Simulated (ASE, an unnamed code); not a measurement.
# BN(111) slab, H on both faces (150 atoms): support functions against a reference, part 2 of 2

Wanted: errors and times of a linear-scaling basis for BN(111) slab, H on both faces (150 atoms). A setting counts as converged where the r.m.s. difference of forces stays under 1 % of the r.m.s. force.

unnamed code; Kohn-Sham DFT, PBEsol, PAW (set soft_2), plane waves.

The cell: 50 B, 50 N and 50 H. Beside vacuum, support functions can miss their usual error bounds without a warning. Sampling is at Γ alone, for a cell whose shortest periodic width is 11 Å.

So far: The structure; Plane-wave single point.

## (3) Distances and neighbours

These statistics describe the geometry on which the runs were made.

Normalised to the volume that the atoms fill. Pair distribution functions g(r), in bins of 0.2 Å:

```csv
r (Å),total,B-B,B-H,B-N,H-H,H-N,N-N
0.90,0.15,0.00,0.00,0.00,0.00,0.68,0.00
1.10,1.04,0.00,1.61,0.00,0.00,3.08,0.00
1.30,0.25,0.00,1.14,0.00,0.00,0.00,0.00
1.50,2.20,0.00,0.00,9.87,0.00,0.00,0.00
1.70,0.28,0.00,0.00,1.24,0.00,0.00,0.00
1.90,0.00,0.00,0.00,0.00,0.00,0.00,0.00
2.10,0.57,0.00,2.48,0.00,0.00,0.07,0.00
2.30,0.52,0.00,0.09,0.00,0.00,2.23,0.00
2.50,2.98,9.90,0.00,0.00,6.65,0.00,10.30
2.70,0.98,0.81,0.63,0.00,0.50,2.93,0.45
2.90,1.32,0.00,2.31,3.46,0.00,0.16,0.00
3.10,0.68,0.00,0.00,3.04,0.00,0.00,0.00
3.30,0.35,0.00,1.06,0.00,0.00,0.52,0.00
3.50,0.54,0.54,0.49,0.00,0.00,1.47,0.39
3.70,0.39,1.25,0.41,0.00,0.00,0.00,1.40
3.90,0.99,0.00,0.76,3.71,0.00,0.00,0.00
4.10,0.32,0.00,0.65,0.06,0.00,0.74,0.00
4.30,0.83,0.85,0.92,0.00,0.38,1.89,0.69
4.50,1.62,3.93,1.15,0.00,2.01,1.12,4.09
4.70,0.70,0.00,0.86,2.12,0.00,0.14,0.00
4.90,0.21,0.00,0.00,0.00,0.10,0.91,0.00
5.10,1.04,1.79,0.95,0.00,2.60,0.64,1.79
5.30,1.03,0.00,1.62,2.40,0.00,0.63,0.00
5.50,0.46,0.00,0.74,0.05,0.03,1.27,0.00
5.70,0.46,1.43,0.02,0.00,0.70,0.26,1.43
5.90,0.30,0.00,0.00,1.33,0.00,0.00,0.00
6.10,0.32,0.02,0.33,0.00,0.57,0.83,0.00
6.30,0.36,0.58,0.60,0.02,0.64,0.09,0.59
```

Bonds by pair of elements; cutoffs follow the first minimum of g(r), held within bounds set by covalent radii, and pairs that aren't listed don't count as bonded:

```
pair A-B  cutoff (Å)  bonds  mean length (Å)  spread (Å)  shortest (Å)  B about A  A about B
     B-H        1.44     25             1.19       0.033          1.12        0.5        0.5
     B-N        1.89    175             1.57       0.028          1.48        3.5        3.5
     H-N        1.27     25             1.02       0.031         0.923        0.5        0.5
```

How many atoms have how many bonded neighbours:

| element | mean | 1 | 4 |
| --- | --- | --- | --- |
| B | 4 | 0 | 50 |
| H | 1 | 50 | 0 |
| N | 4 | 0 | 50 |

Bond angles, per cent of each kind in bins of 5°:

| angle (°) | B-N-B | N-B-N | B-N-H | H-B-N |
| --- | --- | --- | --- | --- |
| 100–105 | 0.4 | 0.0 | 0.0 | 0.0 |
| 105–110 | 62.7 | 62.2 | 58.7 | 64.0 |
| 110–115 | 36.9 | 37.8 | 41.3 | 36.0 |

Bond angles (no mean is given where the spread exceeds 20°):

```csv
angle,count,mean (°),spread (°)
B-N-B,225,109,1.5
N-B-N,225,110,1.5
B-N-H,75,110,2.1
H-B-N,75,109,1.9
```

First main peaks of g(r), for some of the pairs, lie near 2.56 Å (B-B), 1.19 Å (B-H), 1.57 Å (B-N), 2.56 Å (H-H), 1.02 Å (H-N) and 2.56 Å (N-N). Counting bonds as in the table, all B atoms have 4, all H atoms have 1 and all N atoms have 4 bonded neighbours. The B-N-B angle averages 109° with a spread of 1.5°.

The surroundings of N94, picked at random, nearest first, numbered as they follow in the input and with coordinates relative to it.

```csv
atom,x,y,z,distance (Å),bonds,Löwdin charge (e),Fx,Fy,Fz (eV/Å)
N94,0.00,0.00,0.00,0.00,4,-0.34,0.39,0.18,-1.01
H147,0.03,-0.02,-1.05,1.05,1,0.24,-0.13,-0.01,0.21
B69,-1.26,-0.72,0.51,1.54,4,0.31,-0.29,-1.00,1.64
B89,1.28,-0.73,0.52,1.56,4,0.33,0.43,-0.21,1.30
B73,-0.01,1.49,0.48,1.57,4,0.31,0.66,-0.41,1.95
N76,0.01,1.48,2.03,2.51,4,-0.25,-0.24,0.03,-0.86
N92,1.28,-0.74,2.05,2.53,4,-0.24,-0.10,-0.10,-1.38
N90,-1.26,-2.20,-0.03,2.54,4,-0.38,0.11,-0.62,4.32
N74,-2.54,-0.03,0.00,2.54,4,-0.35,0.04,1.06,0.07
N98,1.27,2.20,-0.01,2.54,4,-0.34,0.44,-0.33,-0.89
N78,-1.26,2.22,-0.04,2.56,4,-0.35,-0.45,-0.38,0.59
N72,-1.28,-0.75,2.09,2.56,4,-0.24,-0.06,0.17,-2.67
N10,1.29,-2.23,0.00,2.58,4,-0.35,0.03,0.21,-0.48
N14,2.58,0.01,-0.01,2.58,4,-0.35,-0.52,-0.43,-0.38
```

The column of bonds counts only the pairs B-H within 1.44 Å, B-N within 1.89 Å, H-N within 1.27 Å; other neighbours, such as metal atoms beside each other in a compound, aren't counted, and periodic images can show an atom twice.

## (4) Support functions medium

The cell is solved in localised support functions.

This step: Kohn-Sham DFT, PBEsol, PAW (set soft_2), localised support functions (medium) (unnamed code).

Contents of input.yaml:

```yaml
crystal:
  lattice:
    - [12.78449, 0.0, 0.0]
    - [6.39225, 11.07169, 0.0]
    - [0.0, 0.0, 16.81962]
  atoms:
    [... the 150 atom lines of step 2 ...]
kpoints:
  mp_grid: { grid: [1, 1, 1] }
hamiltonian:
  xc: pbesol
scf:
  occupations: { method: fermi_dirac, width: 0.025 }
  eigensolver: { kind: { support_functions: { accuracy: medium } } }
  mixing: { beta: 0.4 }
  max_iter: 150
output:
  forces: true
  eigenvalues: true
```

The run is started by

```console
$ dft run input.yaml --threads 8 --pin off --max-ram 15872MiB --backend cpu --events-out ev --progress --plain --runs-dir out
```

Numbers of over 12 decimals in the logs are rounded to 6 here.

Log:

```text
Warning: scf.eigensolver.kind.support_functions: disabling space-group detection — the functions' gradient is summed over unrotated k-points, so no spatial operation reduces the k-mesh or symmetrises the density; time reversal is kept, so that k and −k are solved as one point where they differ and the mesh holds both, and exact exchange and, on two spinor components, a DFT+U term hold to it where the run has them: [...]
settings of this run that can trade accuracy for cost: scf.eigensolver.kind.support_functions [...]
[...]
Crystal: 150 atoms, lattice volume = 2380.748 Å³
Basis set: ecut = 420 eV, 46521 PW (Γ), exchange–correlation on 180×180×240 points (8 copies of the dense FFT grid, shifted against one another)
Bands: 270, of which v1, the nominal top of the filled ones, is band 225 counted from 1 (224 counted from 0)
Symmetry: 1 space group operations
k-points: 1
[...]
SCF iter   1: F=—  HF=-27485.070007 eV  |F-HF|=—  |Δ(HF+E_count)|=         —  Δρ=7.50e-2  dr2=1.77e2  ethr=1.00e-1
[...]
SCF iter  11: F=—  HF=-27453.363904 eV  |F-HF|=—  |Δ(HF+E_count)|=   1.58e-3  Δρ=2.62e-5  dr2=1.24e-5  ethr=8.18e-8  κ⁻¹=5.9e-7(r=7)
SCF iter  12: F=-27453.365106 eV  HF=-27453.365105 eV  |F-HF|=1.17e-6  |Δ(HF+E_count)|=   1.20e-3  Δρ=7.92e-6  dr2=1.94e-6  ethr=2.75e-9
SCF 1 converged in 12 iterations: F = -27453.377529 eV  dr2 = 1.94e-6
[...]
SCF converged after 12 iterations
Stability not checked: this state was not tested for a lower state beside it, because the mixer in use, unlike msr1, does not test its closes by its own steps (another_mixer; see scf.mixing.algorithm and scf.lower_state_search)
Free energy (F): -27453.377529 eV
[...]
Internal energy: -27453.377529 eV  (E = F + TS)
E sigma→0 (E₀):  -27453.377529 eV
Fermi energy:    0.160846 eV
[...]
Σ components = -27453.377529   (vs F -27453.377529, Δ=0.00e0)
--- Forces (eV/Å), atoms counted from 1 ---
  atom   1  B      1.03240654    -1.99191799     1.31189484
  atom   2  N      0.51568807     0.56304865    -0.19595244
  atom   3  B     -0.28831726     0.66437886    -1.13319543
  atom   4  N     -0.44584356     0.40752929    -1.81924196
[...]
atom 150  H      0.10038936     0.02994627    -0.01517022
  max |Σ_I F_I| component: 1.18e-2 eV/Å
--- Band table (eV) ---
[...]
```

Elapsed: 1.7 min, on 8 threads of Arm Neoverse V1, shared host; peak memory 5.4 GiB; 13 min of CPU time.

The program notes that the band table was not solved further than the SCF left it and it switched symmetry off.

Keys that differ from the reference: support_functions.accuracy = "medium", scf.max_iter = 150 and scf.mixing.beta = 0.4.

Forces differ from the reference by 4.6 meV/Å r.m.s., 0.44 % of their size, within a tolerance of 1 %; the energy by -3.7 meV/atom. It took 1.7 min and 12 cycles; the reference's time can't be set against it, since the two runs asked for unlike analyses.

## (5) Cost against change

Differences are against the plane-wave reference (Kohn-Sham DFT, PBEsol, PAW (set soft_2), plane waves), whose r.m.s. force component is 1.03 eV/Å. Energies are set beside the reference only for runs with its functional, potentials and electron count. Times are for 8 threads of Arm Neoverse V1, shared host. The reference's time includes the DOS and grids, which some other runs skip.

```csv
run,"Δ force, r.m.s. (meV/Å)",share of r.m.s. force (%),Δ energy (meV/atom),Δ gap (eV),cycles,time,host memory (GiB)
reference,-,-,-,-,9,24 s,2.9
support functions medium,4.56,0.442,-3.71,-9.0e-4,12,1.7 min,5.4
```

## (6) Results

| Item | Value |
| --- | --- |
| free energy per atom | -183.0188 eV/atom |
| r.m.s. force component | 1.03 eV/Å |
| gap (highest filled to lowest empty level) | 1.209 eV |
| wall time of the 2 DFT runs | 2.1 min |

In words: Against plane waves at 420 eV, the forces differ by 4.6 meV/Å (0.44 %) with support functions medium. At 150 atoms the run with support functions medium takes roughly 4.3 times the time of plane waves (whose run also made extra analyses, so the like-for-like ratio is larger), in 12 SCF cycles against 9. Differences between support functions and plane waves include what basis error the plane-wave run still has.

The highest filled and lowest empty levels differ by 1.21 eV at Γ alone; the mesh holds the band edges only if they fold onto it, so the gap at this level can be narrower or closed, and states at the surface or the caps may set it. Counting bonds as in the table, all B atoms have 4, all H atoms have 1 and all N atoms have 4 bonded neighbours.

Caveats: The geometry was built by rule, was displaced at random and isn't relaxed at this level: its force components are 1.0 eV/Å r.m.s. The slab bears a dipole and has periodic images along its normal, so a spurious field crosses the vacuum.

[Logs are printed without paths, hosts, clocks, repeated set-up lines and the standing remarks that a program may print on its own settings, such as how far it seeks lower states.]

[Hosts, paths, dates, database ids (printed as entryN), source tags and the programs' standing remarks are cut or masked in the printed files.]
